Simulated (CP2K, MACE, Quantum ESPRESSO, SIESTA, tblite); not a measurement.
# Si in place of C in twisted graphene monolayer on bilayer, 21.79° (42 atoms): do the methods agree on the site?

Aim: compare the energies of Si in place of C at unlike sites of twisted graphene monolayer on bilayer, 21.79° (42 atoms), with plane waves as the reference.

Results are calculated, not measured.

## (1) Set-up

The cell holds 42 atoms (42 C), with edges of 6.51, 6.51 and 20.69 Å. Recipe: graphene (a = 2.46 Å) under graphene (a = 2.46 Å), monolayer on bilayer, commensurate cell of 7 unit cells a layer, twist 21.79 deg; facing planes 3.32, 3.37 Å apart as built; 14 Å of vacuum; minimised with a classical potential. Then the atoms were relaxed with MACE MP-0b3 medium in the fixed cell. Regions: layer 1, 14 atoms; layer 2, 14 atoms; layer 3, 14 atoms.

## (2) The reference input

Quantum ESPRESSO 7.5: Kohn-Sham DFT, PBE+D3(BJ), SSSP efficiency 1.3.0 pseudopotentials, plane waves. Its input, pw.in, for the unchanged cell:

```
&control
  calculation = 'scf'
  pseudo_dir = './pseudo'
  outdir = './tmp'
  disk_io = 'none'
  tprnfor = .true.
/
&system
  ibrav = 0
  nat = 42
  ntyp = 1
  ecutwfc = 45
  ecutrho = 360
  nosym = .true.
  occupations = 'smearing'
  smearing = 'fd'
  degauss = 0.003675
  vdw_corr = 'dft-d3'
  dftd3_version = 4
  dftd3_threebody = .false.
/
&electrons
  conv_thr = 2.1e-07
  electron_maxstep = 100
  mixing_beta = 0.2
  mixing_mode = 'local-TF'
  diagonalization = 'david'
/
ATOMIC_SPECIES
C 12.011 C.upf
CELL_PARAMETERS angstrom
6.50850 0.00000 0.00000
-3.25425 5.63653 0.00000
0.00000 0.00000 20.69000
ATOMIC_POSITIONS crystal
C 0.19048 0.23810 0.31595
C 0.23809 0.04762 0.31604
C 0.33333 0.66667 0.31596
C 0.38095 0.47620 0.31604
[... 36 atom lines left out ...]
C 0.09521 0.47627 0.68377
C 0.04772 0.23819 0.68356
K_POINTS gamma
```

```console
$ OMP_NUM_THREADS=1 mpirun -np 2 pw.x -in pw.in > output.txt
```

It took 74 s on 2 MPI ranks of AMD EPYC 9R14 (Zen 4), shared host; peak memory 1 GiB.

It converged with an r.m.s. force component of 0.024 eV/Å.

## (3) Levels of theory

The levels share the cells and solve them as single points, though not every level runs every cell. CPU time is summed over a level's finished runs, on a host shared with the other runs, so it is rough; the force column is the median over cells of the r.m.s. difference of force components from the reference.

| level | basis or training data | k-points | runs finished | CPU time | peak memory (GiB) | force difference (meV/Å) |
| --- | --- | --- | --- | --- | --- | --- |
| QE, PBE+D3(BJ) | plane waves, SSSP efficiency, 45/360 Ry | Γ | 6 of 6 | 21 min | 1.2 | reference |
| CP2K double zeta, PBE+D3(BJ) | DZVP-UZH, GTH-PBE potentials, 450 Ry | Γ | 5 of 5 | - | - | 33 |
| QE, PBE | plane waves, SSSP efficiency, 45/360 Ry | Γ | 6 of 6 | 22 min | 1.2 | 24 |
| tblite GFN1-xTB | tight binding with its own dispersion term | Γ | 5 of 5 | - | - | 245 |
| MACE MP-0b2 small | trained on PBE(+U) plane-wave data | - | 6 of 6 | - | - | 429 |
| MACE MP-0b3 medium | trained on PBE(+U) plane-wave data | - | 6 of 6 | - | - | 477 |

The reference's own r.m.s. force component runs from 24 to 584 meV/Å over these cells. MACE MP-0b3 medium relaxed the atoms, so in the cells that it relaxed its own forces are small, and its entry isn't an independent test there.

## (4) The sites

Each changed cell was relaxed with MACE MP-0b3 medium before the single points. Neighbours are the site's nearest atoms before the change.

```
site  nearest atoms  their mean distance (Å)  atoms within 6 Å   region  largest move on relaxing (Å)  longest force left in the reference (eV/Å)
 C30             C3                     1.42                63  layer 3                          0.97                                        3.88
 C31             C3                     1.42                64  layer 3                          0.98                                        3.98
 C29             C3                     1.42                64  layer 3                          0.99                                        4.07
 C12             C3                     1.42                64  layer 1                          0.94                                        4.12
 C14             C3                     1.42                64  layer 1                          1.19                                        5.36
```

## (5) Site energies

All changed cells hold the same atoms, so within one level their energies compare with no chemical potential. Energies in eV, less that of C30, the reference's cheapest site; the last column is the largest deviation from the reference once each row's mean is taken off.

```csv
level,C30,C31,C29,C12,C14,cheapest,largest deviation
"QE, PBE+D3(BJ)",0.00,0.01,0.06,0.12,0.36,C30,-
"CP2K double zeta, PBE+D3(BJ)",0.00,0.02,0.07,0.13,0.40,C30,0.03
"QE, PBE",0.00,0.02,0.06,0.04,0.43,C30,0.08
tblite GFN1-xTB,0.00,0.00,0.03,0.09,0.07,C30,0.22
MACE MP-0b2 small,0.00,-0.02,0.17,0.26,0.63,C31,0.17
MACE MP-0b3 medium,0.00,0.01,0.01,0.03,0.11,C30,0.17
```

## (6) Findings

In the reference the cheapest site is C30 (C3, layer 3) and the dearest C14 (C3, layer 1), 0.36 eV higher. 4 of the 5 other levels pick the same cheapest site; MACE MP-0b2 small picks C31. The two cheapest sites lie only 0.014 eV apart in the reference, so their order is fragile.

CP2K double zeta, PBE+D3(BJ) follows the reference most closely (0.03 eV at worst) and tblite GFN1-xTB least (0.22 eV). The other programs at PBE+D3(BJ) deviate by 0.03 eV at most, the learned potentials by 0.17 to 0.17 eV.

Caveats: The geometries are those of MACE MP-0b3 medium; forces of up to 5.4 eV/Å remain in the reference, so relaxing in DFT would lower the energies, by amounts that can differ from site to site and can change the order. For MACE MP-0b3 medium alone these are relaxed energies. Defects interact with their periodic images. Atoms moved by over 1 Å in some relaxations, so part of the differences can come from the host's rearranging. Only 5 of the 42 C sites are compared. Learned potentials don't solve for electrons, so the charge or spin state of a defect can't be set in them. The cell is under 6 Å thick along two periodic directions, so every atom has periodic images of itself close by, which move with it. The reference samples only Γ, in a cell whose shortest periodic width is 6 Å. The reference isn't exact: its cutoffs and mesh weren't converged further here. The learned potentials mimic data converged in k, so the sampling error of the reference's coarse mesh counts against them here, while programs on the same mesh share it. MACE MP-0b3 medium has no dispersion term, so gaps between layers after its relaxation can differ from those built and from the real ones. The slab repeats along its normal with no dipole correction. Where levels are smeared, the DFT runs use Fermi–Dirac occupations at 580 K (0.05 eV), and energies are free energies.

[Logs are printed without paths, hosts, clocks, repeated set-up lines and the standing remarks that a program may print on its own settings, such as how far it seeks lower states.]

[Hosts, paths, dates, database ids (printed as entryN), source tags and the programs' standing remarks are cut or masked in the printed files.]
